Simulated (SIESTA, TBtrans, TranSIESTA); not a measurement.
# Green-function transport: 1 layer of hexagonal BN between Cu(111) leads, 2.1 Å off each face, first of a series, part 2 of 4

Aim: the trend of the conductance over a series that starts from 1 layer of hexagonal BN between Cu(111) leads, 2.1 Å off each face. The current runs along the third cell vector; the first and last atoms are layers of the leads.

SIESTA 5.4.2, TranSIESTA 5.4.2 and TBtrans 5.4.2; PBE, numerical atomic orbitals (DZP), PseudoDojo norm-conserving files converted to PSML; Green functions with half-infinite leads (the session's first sound run).

So far. Step 2 (The electrode): SIESTA lists orbital radii in bohr. The longest on the lead's atoms, 6.29 bohr, is 3.33 Å, so two such orbitals overlap up to 6.66 Å; the nearest atoms of layers two apart are 8.54 Å apart. The projectors of the pseudopotentials let the Hamiltonian reach a little farther than the overlap.

In doubt: a PseudoDojo file used here is known to give poor structures and forces, which bears on pressures, cells, forces and phonons.

### Step 3. Self-consistent junction, 0 V, 15 atoms, case layers 1

This step: PBE, numerical atomic orbitals (DZP), PseudoDojo norm-conserving files converted to PSML; open system by non-equilibrium Green functions (TranSIESTA 5.4.2).

Now the junction itself. A periodic cycle gives a start, then the density is found from Green functions with open boundaries, summed on a complex contour that starts below the deepest valence shell.

DEV.fdf

```
SystemLabel DEV
NumberOfAtoms 15
NumberOfSpecies 3
%block ChemicalSpeciesLabel
  1 29 Cu
  2 5 B
  3 7 N
%endblock ChemicalSpeciesLabel
LatticeConstant 1.0 Ang
%block LatticeVectors
  2.573869 0.000000 0.000000
  1.286934 2.229036 0.000000
  0.000000 0.000000 29.418660
%endblock LatticeVectors
AtomicCoordinatesFormat Ang
%block AtomicCoordinatesAndAtomicSpecies
  0.000000 0.000000 1.050777 1
  1.286934 0.743012 3.152332 1
  2.573869 1.486024 5.253887 1
  0.000000 0.000000 7.355442 1
  1.286934 0.743012 9.456997 1
  2.573869 1.486024 11.558552 1
  2.573869 1.486024 13.658552 2
  0.000000 0.000000 13.658552 3
  2.573869 1.486024 15.758552 1
  0.000000 0.000000 17.860107 1
  1.286934 0.743012 19.961662 1
  2.573869 1.486024 22.063217 1
  0.000000 0.000000 24.164772 1
  1.286934 0.743012 26.266327 1
  2.573869 1.486024 28.367882 1
%endblock AtomicCoordinatesAndAtomicSpecies
XC.Functional GGA
XC.Authors PBE
PAO.BasisSize DZP
PAO.EnergyShift 0.01 Ry
PAO.SplitNorm 0.15
Mesh.Cutoff 300 Ry
ElectronicTemperature 300 K
Spin non-polarized
MaxSCFIterations 200
SCF.MustConverge true
SCF.DM.Tolerance 0.002
SCF.H.Tolerance 0.03 eV
TS.SCF.DM.Tolerance 0.0001
TS.SCF.H.Tolerance 2.205e-04 Ry
SCF.Mixer.Method Pulay
SCF.Mixer.Weight 0.05
SCF.Mixer.History 10
WriteMullikenPop 1
%block kgrid.MonkhorstPack
  10 0 0 0.0
  0 10 0 0.0
  0 0 2 0.0
%endblock kgrid.MonkhorstPack
%block TS.Elecs
  Left
  Right
%endblock TS.Elecs
%block TS.Elec.Left
  HS ELEC.TSHS
  DM-init bulk
  chemical-potential Left
  semi-inf-direction -A3
  electrode-position 1
  bulk true
  Eta 0.0001 eV
  Out-of-core true
  tbt.Out-of-core false
%endblock TS.Elec.Left
%block TS.Elec.Right
  HS ELEC.TSHS
  DM-init bulk
  chemical-potential Right
  semi-inf-direction +A3
  electrode-position end -1
  bulk true
  Eta 0.0001 eV
  Out-of-core true
  tbt.Out-of-core false
%endblock TS.Elec.Right
%block TS.ChemPots
  Left
  Right
%endblock TS.ChemPots
%block TS.ChemPot.Left
  mu V/2
  contour.eq
    begin
      C-Left
      T-Left
    end
%endblock TS.ChemPot.Left
%block TS.Contour.C-Left
  part circle
  from -130.0 eV + V/2 to -10 kT + V/2
  points 40
  method g-legendre
%endblock TS.Contour.C-Left
%block TS.Contour.T-Left
  part tail
  from prev to inf
  points 10
  method g-fermi
%endblock TS.Contour.T-Left
%block TS.ChemPot.Right
  mu -V/2
  contour.eq
    begin
      C-Right
      T-Right
    end
%endblock TS.ChemPot.Right
%block TS.Contour.C-Right
  part circle
  from -130.0 eV - V/2 to -10 kT - V/2
  points 40
  method g-legendre
%endblock TS.Contour.C-Right
%block TS.Contour.T-Right
  part tail
  from prev to inf
  points 10
  method g-fermi
%endblock TS.Contour.T-Right
TS.Elecs.Neglect.Principal true
TS.Contours.Eq.Pole 2.5 eV
%block TS.Contours.nEq
  neq
%endblock TS.Contours.nEq
%block TS.Contour.nEq.neq
  part line
  from -|V|/2 - 5 kT to |V|/2 + 5 kT
  delta 0.02 eV
  method mid-rule
%endblock TS.Contour.nEq.neq
Diag.ParallelOverK true
SaveElectrostaticPotential true
DM.UseSaveDM true
SolutionMethod transiesta
TS.Voltage 0 eV
TS.SCF.dQ.Converge false
TS.Contours.nEq.Eta 0.005 eV
```

On the command line:

```
$ OMP_NUM_THREADS=1 mpirun -n 4 siesta DEV.fdf > s0.scf0.out
```

Log:

```text
[set-up: chosen lines alone; mixer, timer, moment and ruler lines and repeats of a warning are left out throughout]
                           *  WELCOME TO SIESTA  *
reinit: Reading from file DEV.fdf
reinit: System Label: DEV
Semicore shell(s) with  8 electrons included in the valence for Cu
# WARNING: This information might be incomplete!
siesta: System type = bulk
initatomlists: Number of atoms, orbitals, and projectors:     15   273   250
redata: Spin configuration                          = none
redata: Mesh Cutoff                                 =   300.0000 Ry
redata: Max. number of SCF Iter                     =      200
Total number of electrons:   255.000000
siesta: k-grid: Number of k-points = 116
Electrode: Left has very few k-points in the semi-infinite direction, at least 20 is recommended.
ts: Voltage                                         =    0.0000 Volts
ts: Electronic temperature                          =  300.000000 K
ts: Solution method                                 =    BTD
ts:           >> Electrodes <<
ts: >> Left
ts:   Semi-infinite direction for electrode         = negative wrt. E3
ts:   Chemical shift                                =    0.000000 eV
ts:   Electronic temperature                        =  300.000000 K
ts:   Bulk H, S in electrode region                 =    T
ts: >> Right
ts:   Semi-infinite direction for electrode         = positive wrt. E3
ts:   Chemical shift                                =    0.000000 eV
ts:   Electronic temperature                        =  300.000000 K
ts:   Bulk H, S in electrode region                 =    T
ts:            >> Residual contour <<
ts:    Number of poles                              =   16
ts:          >> Equilibrium contour <<
 Left principal cell is perfect!
 Right principal cell is perfect!
Attempting to read DM, EDM from TSDE file... Failed...
Attempting to read DM from file... Failed...
transiesta: Initialization run using siesta
InitMesh: MESH = 24 x 24 x 320 = 184320
InitMesh: Mesh cutoff (required, used) =   300.000   320.398 Ry
[...]
iscf     Eharris(eV)        E_KS(eV)     FreeEng(eV)     dDmax    Ef(eV) dHmax(eV)
   scf:    1   -65730.385721   -66871.666885   -66871.702276  2.735493  3.498714314.435451
   scf:    2   -21397.005931   -52983.257479   -52983.279373  2.377925 10.464481**********
   scf:    3   -69200.968558   -67194.834167   -67194.854197  2.756426  2.528525167.414579
   scf:    4   -67183.215010   -67292.215017   -67292.238681  0.278465  2.189660 72.447662
   scf:    5   -67221.021215   -67303.659962   -67303.678499  0.423684  1.532332147.138888
   scf:    6   -67332.156394   -67335.223845   -67335.236416  0.068437  1.376207108.613967
   scf:    7   -67403.840060   -67386.724690   -67386.739769  0.270767  0.175623 30.971441
   scf:    8   -67408.923198   -67403.503092   -67403.518231  0.258091 -0.927711 58.158876
   scf:    9   -67412.116966   -67410.629250   -67410.635399  0.241703 -2.046984 62.372961
   scf:   10   -67421.585878   -67416.855093   -67416.862001  0.062840 -2.241309 37.549814
   scf:   11   -67421.840902   -67420.406126   -67420.414807  0.090970 -2.367568  8.859154
   scf:   12   -67420.677184   -67420.563887   -67420.572875  0.012130 -2.366114  7.165611
   scf:   13   -67420.735720   -67420.664304   -67420.673357  0.013811 -2.392284  4.012149
   scf:   14   -67420.645530   -67420.701097   -67420.710412  0.027267 -2.465766  1.611523
   scf:   15   -67420.724806   -67420.715445   -67420.724813  0.010734 -2.479214  0.599432
   scf:   16   -67420.717329   -67420.717073   -67420.726388  0.003565 -2.511768  0.311868
   scf:   17   -67420.692924   -67420.710497   -67420.719770  0.010447 -2.542770  1.851094
   scf:   18   -67420.673821   -67420.709901   -67420.719610  0.016943 -2.596912  1.832846
   scf:   19   -67420.704988   -67420.717601   -67420.727003  0.013028 -2.586964  0.915788
   scf:   20   -67420.716516   -67420.719414   -67420.728942  0.005351 -2.595840  0.395274
   scf:   21   -67420.720046   -67420.720015   -67420.729526  0.003696 -2.610169  0.029810
   scf:   22   -67420.720067   -67420.720050   -67420.729557  0.000450 -2.612706  0.025627
SCF Convergence by DM+H criterion
max |DM_out - DM_in|         :     0.0004497104
max |H_out - H_in|      (eV) :     0.0256269860
SCF cycle converged after 22 iterations
[...]
*  WELCOME TO TRANSIESTA  *
[...]
transiesta: Initializing bulk DM in electrodes.
[...]
transiesta: Charge distribution, target =    255.00000
Total charge                  [Q]  :    255.00117
Device                        [D]  :    140.76437
Left                          [E1] :    56.76342
Left                 / device [C1] :     0.23611
Right                         [E2] :    56.76342
Right                / device [C2] :     0.23727
Other                         [O]  :      0.23658
Excess charge                [dQ]  :  1.16746E-03
ts-q:         D        E1        C1        E2        C2         dQ
ts-q:   140.722    56.763     0.279    56.763     0.182 -0.534E-01
[...]
iscf     Eharris(eV)        E_KS(eV)     FreeEng(eV)     dDmax    Ef(eV) dHmax(eV)
[... further lines left out ...]
ts-q:   140.765    56.763     0.248    56.763     0.259  0.351E-01
ts-scf:    5   -76162.910287   -76160.775922   -76160.775922  0.038886 -2.612706  1.359982
ts-q:   140.763    56.763     0.240    56.763     0.233 -0.757E-03
ts-scf:    6   -76159.614882   -76160.232611   -76160.232611  0.010127 -2.612706  0.097985
ts-q:   140.761    56.763     0.232    56.763     0.230 -0.132E-01
ts-scf:    7   -76159.872071   -76160.062316   -76160.062316  0.003258 -2.612706  0.282839
ts-q:   140.761    56.763     0.243    56.763     0.239  0.752E-02
ts-scf:    8   -76160.751861   -76160.393085   -76160.393085  0.004531 -2.612706  0.232022
ts-q:   140.761    56.763     0.238    56.763     0.239  0.126E-02
ts-scf:    9   -76160.196950   -76160.300224   -76160.300224  0.002033 -2.612706  0.206342
ts-q:   140.760    56.763     0.233    56.763     0.229 -0.143E-01
ts-scf:   10   -76159.834741   -76160.080309   -76160.080309  0.003779 -2.612706  0.276610
ts-q:   140.761    56.763     0.232    56.763     0.236 -0.814E-02
ts-scf:   11   -76160.265567   -76160.169135   -76160.169135  0.002395 -2.612706  0.354776
ts-q:   140.761    56.763     0.239    56.763     0.238  0.146E-02
ts-scf:   12   -76160.487109   -76160.321573   -76160.321573  0.002617 -2.612706  0.101626
ts-q:   140.761    56.763     0.238    56.763     0.236 -0.892E-03
ts-scf:   13   -76160.250393   -76160.287790   -76160.287790  0.000967 -2.612706  0.021397
ts-q:   140.761    56.763     0.238    56.763     0.236 -0.113E-02
ts-scf:   14   -76160.276111   -76160.282127   -76160.282127  0.000062 -2.612706  0.014835
ts-q:   140.761    56.763     0.238    56.763     0.236 -0.131E-02
ts-scf:   15   -76160.267983   -76160.275190   -76160.275190  0.000082 -2.612706  0.005714
ts-q:   140.761    56.763     0.238    56.763     0.236 -0.138E-02
ts-scf:   16   -76160.270167   -76160.272732   -76160.272732  0.000036 -2.612706  0.002707
SCF Convergence by DM+H criterion
max |DM_out - DM_in|         :     0.0000360087
max |H_out - H_in|      (eV) :     0.0027069479
     Q(TS) - Q(dev)          :    -0.0013787666
SCF cycle converged after 16 iterations
[...]
siesta: E_KS(eV) =           -67420.7361
[...]
Max    1.804246    constrained
[...]
Max    1.804246    constrained
[...]
transiesta: Charge distribution, target =    255.00000
Total charge                  [Q]  :    254.99862
Device                        [D]  :    140.76113
Left                          [E1] :    56.76342
Left                 / device [C1] :     0.23788
Right                         [E2] :    56.76342
Right                / device [C2] :     0.23619
Other                         [O]  :      0.23658
Excess charge                [dQ]  : -1.37877E-03
[...]
siesta: Final energy (eV):
siesta:  Band Struct. =   -9599.974213
siesta:       Kinetic =   31002.792316
siesta:       Hartree =   24132.035190
siesta:         Edftu =       0.000000
siesta:       Eso     =       0.000000
siesta:    Ext. field =       0.000000
siesta:         Exch. =   -7938.772884
siesta:         Corr. =    -425.535144
siesta:     Bulk bias =       0.000000
siesta:   Exch.-corr. =   -8364.308028
siesta:  Ion-electron =  -80205.604157
siesta:       Ion-ion =  -33985.651415
siesta:       Ekinion =       0.000000
siesta: D3 dispersion =       0.000000
siesta:         Total =  -67420.736093
ts:         E-dN  =       0.000000
ts:     Band Stru =   -5224.324557
ts:       Kinetic =   16815.252504
ts:      Ion-elec =  -74757.600983
ts:         Total =  -76160.272732
siesta:         Fermi =      -2.612706
siesta: Atomic forces (eV/Ang):
siesta:      1    0.000000   -0.000000   -0.004134
siesta:      2   -0.000008   -0.000005   -0.010784
siesta:      3   -0.000027   -0.000015    0.271558
siesta:      4    0.000002    0.000001   -0.001305
siesta:      5    0.000005    0.000003    0.019428
siesta:      6   -0.000069   -0.000039   -1.798034
siesta:      7   -0.000150   -0.000084   -0.019792
siesta:      8    0.000168    0.000096   -0.002770
siesta:      9    0.000046    0.000026    1.804246
siesta:     10    0.000001   -0.000000   -0.017465
siesta:     11   -0.000005   -0.000003   -0.053059
siesta:     12    0.000002    0.000007    0.068852
siesta:     13    0.000023    0.000013   -0.281636
siesta:     14    0.000000    0.000000    0.007853
siesta:     15    0.000002   -0.000001    0.003405
siesta: ----------------------------------------
siesta:    Tot   -0.000008   -0.000001   -0.013639
[...]
WARNING: BASIS_ENTHALPY and BASIS_HARRIS_ENTHALPY files are deprecated. They will be removed in future releases.
[...]
Mulliken Atomic Populations:
Atom #   charge [q] valence [e]  Species
     1    -0.000000   19.000000  Cu
     2     0.000132   18.999868  Cu
     3    -0.000784   19.000784  Cu
     4     0.001348   18.998652  Cu
     5     0.025835   18.974165  Cu
     6     0.117111   18.882889  Cu
     7    -0.914400    3.914400  B
     8     0.632231    4.367769  N
     9     0.106794   18.893206  Cu
    10     0.030822   18.969178  Cu
    11     0.001129   18.998871  Cu
    12     0.000964   18.999036  Cu
    13     0.000080   18.999920  Cu
    14     0.000116   18.999884  Cu
    15    -0.000000   19.000000  Cu
--------------------
 Total     0.001379
[...]
Job completed
Job completed
```

Elapsed: 2.6 min, on 4 MPI ranks of Arm Neoverse V1, shared host; peak memory 0.87 GiB.

This step gave:

- orbitals: 273
- excess charge of the open region: -0.00138 e

The open region is not held to a fixed charge; it ends 0.0014 electron under neutrality, which is small. The largest force on an atom between the electrode layers and over 3 Å from them is 1.8 eV/Å, so this geometry lies well off its minimum at this level.

### Step 4. Transmission at zero bias, 15 atoms, case layers 1

This step: PBE, numerical atomic orbitals (DZP), PseudoDojo norm-conserving files converted to PSML; open system by non-equilibrium Green functions (TBtrans 5.4.2).

With the Hamiltonian fixed, the transmission follows on an energy grid along the real axis; no further self-consistency is needed.

TBT.fdf

```
TS.Voltage 0 eV
%block TBT.k
  20 0 0 0.0
  0 20 0 0.0
  0 0 1 0.0
%endblock TBT.k
%block TBT.Contour.line
  from -1.02 eV to 1.02 eV
  delta 0.04 eV
  method mid-rule
%endblock TBT.Contour.line
TBT.T.Bulk true
TBT.DOS.Gf true
TBT.T.Eig 0
TBT.Elecs.Eta 0.0001 eV
%include DEV.fdf
```

On the command line:

```
$ OMP_NUM_THREADS=1 mpirun -n 4 tbtrans TBT.fdf > s0.tbt0.out
```

Log:

```text
[set-up: chosen lines alone; mixer, timer, moment and ruler lines and repeats of a warning are left out throughout]
                           *  WELCOME TO TBtrans  *
reinit: Reading from file TBT.fdf
reinit: System Label: DEV
tbt: Number of transport k-points = 202
tbt: Electronic temperature (reference)             =  300.0000 K
tbt: No applied bias
tbt:           >> Electrodes <<
tbt: >> Left
tbt:   Chemical shift                               =    0.000000 eV
tbt:   Electronic temperature                       =  300.000000 K
tbt:   Electrode self-energy imaginary Eta          =  0.1000E-03 eV
tbt: >> Right
tbt:   Chemical shift                               =    0.000000 eV
tbt:   Electronic temperature                       =  300.000000 K
tbt:   Electrode self-energy imaginary Eta          =  0.1000E-03 eV
ts:              >> TBtrans contour <<
 Left principal cell is perfect!
 Right principal cell is perfect!
Region (9): [A]-device
  [ 4 -- 12 ]
  [ 1 -- 3 ]
  [ 4 -- 6 ]
  [ 13 -- 15 ]
  [ 10 -- 12 ]
Region (4): [TRI] device region
tbt: [memory] sum of electrode and sparse: 5.122 MB
tbt: Estimated file size of DEV.TBT.nc: 10.857 MB
[...]
Currents (ensure entire Fermi function window):
Left -> Right, V [V] / I [A]:  0.00000     V /  0.00000     A
Left -> Right, V [V] / P [W]:  0.00000     V /  0.00000     W
```

The job ended after 63 s (4 MPI ranks; peak memory 0.18 GiB).

Numbers from this step:

| Property | Result |
| --- | --- |
| transmission at the Fermi level | 0.2853 |
| open channels of the lead | 0.8022 |
| conductance | 0.2852 G₀ |
| conductance per area | 3.85e14 S/m² |

One spin. Table of transmission by energy, zero at the Fermi level:

```csv
energy (eV),transmission
-1.000,0.308
-0.920,0.326
-0.880,0.344
-0.800,0.320
-0.720,0.306
-0.600,0.289
-0.520,0.281
-0.440,0.278
-0.320,0.279
-0.240,0.301
-0.160,0.290
-0.040,0.285
0.000,0.285
0.040,0.285
0.160,0.282
0.240,0.281
0.320,0.281
0.440,0.291
0.520,0.305
0.600,0.341
0.720,0.376
0.800,0.375
0.920,0.376
1.000,0.382
```

At the mean Fermi level; k in fractions of b1, b2. Transmission by k, the first 40 of 202 rows:

```csv
k1,k2,weight,t
-0.45,1.55e-17,0.005,0.3859
-0.4,3.71e-17,0.005,0.09794
-0.35,-1.19e-17,0.005,0.3431
-0.3,1.07e-17,0.005,0.4565
-0.25,-3.99e-18,0.005,0.5013
-0.2,1.86e-17,0.005,0.4944
-0.15,5.33e-18,0.005,0.4099
-0.1,9.29e-18,0.005,0.112
-0.05,4.64e-18,0.005,2.97e-9
0,0,0.0025,4.53e-8
0.5,7.98e-18,0.0025,0.7258
-0.45,0.05,0.005,0.7933
-0.4,0.05,0.005,0.001016
-0.35,0.05,0.005,0.2359
-0.3,0.05,0.005,0.4017
-0.25,0.05,0.005,0.476
-0.2,0.05,0.005,0.4993
-0.15,0.05,0.005,0.4697
-0.1,0.05,0.005,0.3421
-0.05,0.05,0.005,1.80e-8
0,0.05,0.005,2.97e-9
0.05,0.05,0.005,2.97e-9
0.1,0.05,0.005,1.80e-8
0.15,0.05,0.005,0.342
0.2,0.05,0.005,0.4696
0.25,0.05,0.005,0.4993
0.3,0.05,0.005,0.476
0.35,0.05,0.005,0.4017
0.4,0.05,0.005,0.236
0.45,0.05,0.005,0.001021
0.5,0.05,0.005,0.7929
-0.45,0.1,0.005,0.1624
-0.4,0.1,0.005,0.4535
-0.35,0.1,0.005,0.1043
-0.3,0.1,0.005,0.3182
-0.25,0.1,0.005,0.4221
-0.2,0.1,0.005,0.4742
-0.15,0.1,0.005,0.4884
-0.1,0.1,0.005,0.455
-0.05,0.1,0.005,0.3421
```

Mulliken DOS an atom, one spin over height of the atomic layer and energy from the Fermi level.

Ten even steps from '0' (0.016 states/eV) to '9' (0.267 states/eV), each cell a mean:
```
34424433
34424443
45424544
66535565
65535677
43424344
43424344
33414343
43414344
43414344
43414444
44415544
55515654
88606997
76505677
44404455
54303455
44303445
55303555
56303755
99404998
67303765
```
Columns: height of the atomic layer (Å) from 7.36 to 22.1; rows upwards: energy from the Fermi level (eV) from -1 to 1.

One spin. The open channels of the lead by energy, zero at the Fermi level:

```csv
energy (eV),open channels of the lead
-1.000,0.617
-0.920,0.652
-0.800,0.682
-0.720,0.712
-0.600,0.712
-0.520,0.697
-0.440,0.727
-0.320,0.757
-0.240,0.802
-0.160,0.802
-0.040,0.802
0.000,0.802
0.040,0.802
0.160,0.787
0.240,0.787
0.320,0.787
0.440,0.817
0.520,0.817
0.600,0.877
0.720,0.847
0.800,0.847
0.920,0.847
1.000,0.832
```

One spin; device region. Density of states, device against energy, zero at the Fermi level; read off at these points:

energy (eV), density of states, device (states/eV) and a bar from the least value:
```
   -1.000       1.00 ###
   -0.920       1.25 #########
   -0.880       1.93 ##########################
   -0.800       1.13 ######
   -0.720       1.08 #####
   -0.600       0.95 #
   -0.520       0.89 
   -0.480       1.08 #####
   -0.440       1.02 ###
   -0.320       1.25 #########
   -0.280       2.11 ##############################
   -0.240       1.64 ##################
   -0.160       1.19 #######
   -0.040       1.03 ###
    0.000       1.01 ###
    0.040       1.00 ###
    0.160       0.95 #
    0.240       0.93 #
    0.320       0.92 #
    0.440       1.03 ###
    0.520       1.05 ####
    0.600       1.66 ###################
    0.720       1.27 #########
    0.800       1.12 ######
    0.920       1.01 ###
    1.000       0.97 ##
```

The conductance is 0.285 G0. By hand: With G0 = 2e²/h = 77.48 µS, G = 0.285 × 77.48 µS = 22.1 µS, a resistance of 45.3 kΩ a cell. Per area that is a resistance of 0.00260 Ω µm², or 1.67 fΩ m² once the contact resistance of the lead's 0.8022 channels (thermal mean) is taken off.

(Part 2 of 4 ends here.)

[Logs are printed without paths, hosts, clocks, repeated set-up lines and the standing remarks that a program may print on its own settings, such as how far it seeks lower states.]

[Hosts, paths, dates, database ids (printed as entryN), source tags and the programs' standing remarks are cut or masked in the printed files.]

[The hand estimate by Mott's formula is printed only where it lies within 25 % of the full integral.]
